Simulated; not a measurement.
# What other settings do to the phonons of BaH2 (model cell, started as CdI2 type)

Aim: a phonon run on BaH2 (model cell, started as CdI2 type) at the usual settings, then tests of other inputs against it.

Calculated with an electronic-structure code; DFT PBE, scalar-relativistic, plane waves, PAW.

This is a report of a sequence of runs, with most program output left out.

The structure was built from a prototype and need not be the compound's stable phase.

## (1) The structure

The structure is trigonal, space group P-3m1 (No. 164). Conventional cell: a = 4.256 Å, b = 4.256 Å, c = 4.314 Å, α = 90.00°, β = 90.00°, γ = 120.00°. Ba has 6 H at 2.66 Å nearest. Nearest to H lie 3 Ba at 2.66 Å. Farther neighbours are not listed.

## (2) Modes at Γ

The cell comes from relaxations at this level that are not shown. The zone centre comes first: it holds the modes that light can see, as far as symmetry allows. The response to a homogeneous field gives the Born charges and the dielectric tensor, and its change with displacement the Raman tensors.

Contents of input.yaml:

```yaml
crystal:
  lattice:
    - [4.2561083035, 0.0, 0.0]
    - [-2.1280541517, 3.6858979121, 0.0]
    - [0.0, 0.0, 4.3138977816]
  atoms:
    - { symbol: Ba, position: [0.0, 0.0, 0.0] }
    - { symbol: H, position: [0.3333333333, 0.6666666667, 0.2370893061] }
    - { symbol: H, position: [0.6666666667, 0.3333333333, 0.7629106939] }
kpoints:
  mp_grid: { grid: [6, 6, 4] }
hamiltonian:
  xc: pbe
scf:
  occupations: { method: fixed }
output:
  eigenvalues: true
phonons:
  method: dfpt
  dielectric: true
  rigid_motions: translations
  raman: true
```

Run with:

```console
> dft run input.yaml --threads 4 --pin off --max-ram 7168MiB --backend cpu --events-out ev --progress --plain --runs-dir out
```

It took 3.8 min on 4 threads of Arm Neoverse V2, shared host; peak memory 1.8 GiB; 11 min of CPU time.

A gap read on the k-mesh alone can miss the band edges.

Numbers from this step:

```
gap on the k-mesh                                       : 1.469 eV
volume per atom                                         : 22.56 Å³
sum-rule residual before enforcement                    : 0.001144 eV/Å²
miss of the charge sum rule                             : 0.001510 e
estimated error of the dielectric tensor                : 0.01058
estimated error of the Born charges                     : 0.01258 e
point group                                             : -3m
highest optical mode at the zone centre (no LO-TO term) : 801.0 cm⁻¹
lowest optical zone-centre mode                         : -247.8 cm⁻¹
mean high-frequency dielectric constant                 : 3.974
largest Born charge (third of the trace)                : 2.397 e
top of the zone-centre spectrum with the field          : 924.8 cm⁻¹
```

Without the LO-TO term. Patterns of degenerate modes are one choice out of their space. The modes at Γ (shares of kinetic energy by element, %) (negative means imaginary):

```
mode  frequency (cm⁻¹)  symmetry  Ba %  H %
   1            -247.8       A2u     1   99
   2               0.0  acoustic    99    1
   3               0.0  acoustic    99    1
   4               0.0  acoustic    99    1
   5             551.9        Eu     1   99
   6             551.9        Eu     1   99
   7             625.5       A1g     0  100
   8             801.0        Eg     0  100
   9             801.0        Eg     0  100
```

Displacements in mode 1 (-247.8 cm⁻¹), the largest set to 1:
```
Ba1  0.00  0.00 -0.01
H2   0.00  0.00  1.00
H3   0.00  0.00  1.00
```

Displacements in mode 8 (801.0 cm⁻¹), the largest set to 1:
```
Ba1  0.00  0.00  0.00
H2   0.04  1.00  0.00
H3  -0.04 -1.00  0.00
```

Before it was imposed, the acoustic sum rule was missed by 0.0011 eV/Å² and the charge sum rule by 0.0015 e. Small misses are needed for a sound result but don't prove that mesh and cutoff are converged. The lowest optical mode is imaginary, 247.8i cm⁻¹, so the energy falls along it.

The log warns of the k mesh: “the force constants stand on the 6×6×4 k-mesh, whose period is 11.98 times the interband length at k = (0.0000, 0.0000, 0.0000), direct gap 1.648 eV, under 14: take them and everything formed from them as unconverged”.

## (3) The dispersion

Stability and thermal properties need the whole zone. Linear response on a 3×3×2 q mesh gives force constants as far as a supercell of that size would, and the tensors from the zone-centre run are typed in so that the long-range dipole term is interpolated apart.

input.yaml, the sections that differ from step 2:

```yaml
phonons:
  method: dfpt
  qmesh: [3, 3, 2]
  temperatures: { t_max: 1000, t_step: 50 }
  qpath:
    path:
      - [[0.0, 0.0, 0.0], [0.5, 0.0, 0.0], [0.33333333, 0.33333333, 0.0], [0.0, 0.0, 0.0], [0.0, 0.0, 0.5], [0.5, 0.0, 0.5], [0.33333333, 0.33333333, 0.5], [0.0, 0.0, 0.5]]
      - [[0.5, 0.0, 0.5], [0.5, 0.0, 0.0]]
      - [[0.33333333, 0.33333333, 0.5], [0.33333333, 0.33333333, 0.0]]
    npoints: 10
  non_analytic_term:
    high_frequency_dielectric_tensor: [[4.0448, 0.0, 0.0], [0.0, 4.0448, 0.0], [0.0, 0.0, 3.8318]]
    born_effective_charges:
      - { species: Ba, tensor: [[2.4669, 0.0, 0.0], [0.0, 2.4669, 0.0], [0.0, 0.0, 2.2557]] }
      - { species: H, tensor: [[-1.2335, 0.0, 0.0], [0.0, -1.2335, 0.0], [0.0, 0.0, -1.1278]] }
      - { species: H, tensor: [[-1.2335, 0.0, 0.0], [0.0, -1.2335, 0.0], [0.0, 0.0, -1.1278]] }
    source: "zone-centre run at this cell"
# crystal, kpoints, hamiltonian, scf, output: as in step 2
```

It took 47 s on 4 threads; peak memory 0.51 GiB; 95 s of CPU time.

This step gave:

| Quantity | Value |
| --- | --- |
| sum-rule residual before enforcement | 0.001153 eV/Å² |
| lowest frequency on the path | -247.8 cm⁻¹ |
| highest frequency on the path or at a solved wavevector | 949.7 cm⁻¹ |
| lowest mode on the q mesh (acoustic modes at Γ apart) | -247.8 cm⁻¹ |

Frequencies (cm⁻¹) solved at each irreducible wavevector; negative means imaginary. Frequencies by wavevector, by row:

```
q in reciprocal lattice units  star  mode 1  mode 2  mode 3  mode 4  mode 5  mode 6  mode 7  mode 8  mode 9
                        0 0 0     1  -247.8       0       0       0   551.9   551.9   625.5     801     801
                     0 0 -0.5     1   -23.8   -23.8    22.7   641.4   641.4   645.7   656.7   750.8   750.8
                   0 0.3333 0     6   -53.8    59.9    94.5   296.7   501.2   640.9   706.1   746.1   936.5
                0 0.3333 -0.5     6    26.6    29.2    90.6   303.8   479.2   621.6   744.3   760.5   862.9
              0.3333 0.3333 0     2   -71.4    97.7    97.7   382.2   382.2   569.3   736.2   736.2   923.7
           0.3333 0.3333 -0.5     2    62.9    81.9    81.9   393.5   393.5   679.7   753.7   753.7     834
```

Symmetry leaves 6 wavevectors to solve. The lowest mode among them, the acoustic zeros apart, lies at Γ and is imaginary, 247.8i cm⁻¹, so the energy falls along it.

## (4) Test: Raman by displacements

The change under test: Raman by displacements. Against the base run the input also has its own field response in place of the typed tensors and a cap on SCF iterations.

input.yaml, the sections that differ from step 3:

```yaml
scf:
  occupations: { method: fixed }
  max_iter: 70
phonons:
  method: fd
  dielectric: true
  rigid_motions: translations
  supercell: [1, 1, 1]
  raman: true
# crystal, kpoints, hamiltonian, output: as in step 3
```

Run time: 0.01 s. Hardware: 4 threads; peak memory 0.14 GiB.

The input was rejected at the start.

The program's message: “Error: invalid value for `phonons.raman`: set with method: fd — Raman tensors are formed of the response to a field inside a basis, which finite displacements do not solve; remove raman or use method: …”

The fault put into the input: Raman tensors asked of finite displacements.

## (5) Test: first element's mass doubled

The change under test: first element's mass doubled. Force constants stay, and frequencies scale with the masses. Against the base run the input also has a 2×2×2 q mesh and no typed dielectric and Born tensors.

input.yaml, the sections that differ from step 4:

```yaml
scf:
  occupations: { method: fixed }
phonons:
  method: dfpt
  qmesh: [2, 2, 2]
  temperatures: { t_max: 1000, t_step: 50 }
  qpath:
    path:
      - [[0.0, 0.0, 0.0], [0.5, 0.0, 0.0], [0.33333333, 0.33333333, 0.0], [0.0, 0.0, 0.0], [0.0, 0.0, 0.5], [0.5, 0.0, 0.5], [0.33333333, 0.33333333, 0.5], [0.0, 0.0, 0.5]]
      - [[0.5, 0.0, 0.5], [0.5, 0.0, 0.0]]
      - [[0.33333333, 0.33333333, 0.5], [0.33333333, 0.33333333, 0.0]]
    npoints: 10
  masses: [{ species: Ba, mass: 274.654 }]
# crystal, kpoints, hamiltonian, output: as in step 4
```

The job ended after 26 s (4 threads; peak memory 0.55 GiB; 90 s of CPU time).

This step gave:

* miss of the charge sum rule: 5.78e-4 e
* estimated error of the dielectric tensor: 0.01150
* estimated error of the Born charges: 0.01351 e
* lowest frequency on the path: -246.9 cm⁻¹
* highest frequency on the path or at a solved wavevector: 939.6 cm⁻¹
* lowest optical zone-centre mode: -246.9 cm⁻¹
* mean high-frequency dielectric constant: 3.973
* largest Born charge (third of the trace): 2.396 e
* top of the zone-centre spectrum with the field: 921.5 cm⁻¹
* lowest mode on the q mesh (acoustic modes at Γ apart): -246.9 cm⁻¹

Frequencies (cm⁻¹) solved at each irreducible wavevector; negative means imaginary. Frequencies by wavevector, by row:

```
q in reciprocal lattice units  star  mode 1  mode 2  mode 3  mode 4  mode 5  mode 6  mode 7  mode 8  mode 9
                        0 0 0     1  -246.9       0       0       0   549.9   549.9   625.5     801     801
                     0 0 -0.5     1   -16.8   -16.8    16.1   639.7   639.7   645.7   653.8   750.8   750.8
                     0 -0.5 0     3   -45.3    47.8    76.1   397.5   407.7   665.4   695.6   697.6   939.6
                  0 -0.5 -0.5     3     -39    23.3    71.8   211.7   482.6     603   714.5   770.2   883.5
```

With first element's mass doubled the modes at Γ move by up to 2.0 cm⁻¹.

## (6) Test: Fermi-Dirac smearing 0.025 eV

The change under test: Fermi-Dirac smearing 0.025 eV. Smearing changes how the states near the Fermi level or the gap screen a displacement. Against the base run the input also has a 2×2×2 q mesh and no typed dielectric and Born tensors.

Changes to input.yaml since step 5:

```diff
@@ -14,3 +14,3 @@
 scf:
-  occupations: { method: fixed }
+  occupations: { method: fermi_dirac, width: 0.025 }
 output:
@@ -27,2 +27 @@
     npoints: 10
-  masses: [{ species: Ba, mass: 274.654 }]
```

Elapsed: 27 s, on 4 threads; peak memory 0.55 GiB; 92 s of CPU time.

Numbers from this step:

```
sum-rule residual before enforcement                  : 0.001171 eV/Å²
lowest frequency on the path                          : -247.8 cm⁻¹
lowest optical zone-centre mode                       : -247.8 cm⁻¹
top of the zone-centre spectrum with the field        : 924.8 cm⁻¹
lowest mode on the q mesh (acoustic modes at Γ apart) : -247.8 cm⁻¹
```

Frequencies (cm⁻¹) solved at each irreducible wavevector; negative means imaginary. Frequencies by wavevector, by row:

```
q in reciprocal lattice units  star  mode 1  mode 2  mode 3  mode 4  mode 5  mode 6  mode 7  mode 8  mode 9
                        0 0 0     1  -247.8       0       0       0   551.9   551.9   625.5     801     801
                     0 0 -0.5     1   -23.8   -23.8    22.7   641.4   641.4   645.7   656.7   750.8   750.8
                     0 -0.5 0     3     -64    67.5   106.8   400.7   407.7   666.6   696.2   697.6   939.6
                  0 -0.5 -0.5     3   -52.9    32.8   101.2   221.2   482.6   604.8   714.6   770.2   883.5
```

Without the LO-TO term. Patterns of degenerate modes are one choice out of their space. The modes at Γ (shares of kinetic energy by element, %) (negative means imaginary):

(Unchanged from step 2.)

With Fermi-Dirac smearing 0.025 eV the modes at Γ move by less than 0.1 cm⁻¹. The gap is many times the width, so the smearing changes the occupations by next to nothing.

## (7) Results

| Property | Result |
| --- | --- |
| highest optical mode at the zone centre (no LO-TO term), base | 801 cm⁻¹ |
| lowest optical zone-centre mode, base | -248 cm⁻¹ |
| highest optical mode at the zone centre (no LO-TO term), first element's mass doubled | 801 cm⁻¹ |
| lowest optical zone-centre mode, first element's mass doubled | -247 cm⁻¹ |
| highest optical mode at the zone centre (no LO-TO term), Fermi-Dirac smearing 0.025 eV | 801 cm⁻¹ |
| lowest optical zone-centre mode, Fermi-Dirac smearing 0.025 eV | -248 cm⁻¹ |

In words: Of the tests that ran, the largest move (2.0 cm⁻¹) comes with first element's mass doubled. With Raman by displacements the run was refused at the start: Raman tensors asked of finite displacements. With first element's mass doubled the modes at Γ move by up to 2.0 cm⁻¹. With Fermi-Dirac smearing 0.025 eV the modes at Γ move by less than 0.1 cm⁻¹. The gap is many times the width, so the smearing changes the occupations by next to nothing. The base run itself has imaginary modes: it ran to its end, but the structure is not a minimum. With the field response the log warns that the k mesh is coarse for the force constants too, so the frequencies may not be converged. The q mesh stands for a supercell only 8.6 Å across, so branches between the solved wavevectors are rough. The program warns that the interpolation holds no quadrupole term, so branches close to Γ can be off in this crystal. Spin-orbit coupling is left out, which can matter for the heavy elements here. The starting cell was built on a prototype and not taken from a measurement, so the phase need not exist. These are harmonic frequencies at zero temperature: anharmonic shifts, linewidths and thermal expansion are left out.

[Logs are printed without paths, hosts, clocks, repeated set-up lines and the standing remarks that a program may print on its own settings, such as how far it seeks lower states.]

[Hosts, paths, dates, database ids (printed as entryN), source tags and the programs' standing remarks are cut or masked in the printed files.]
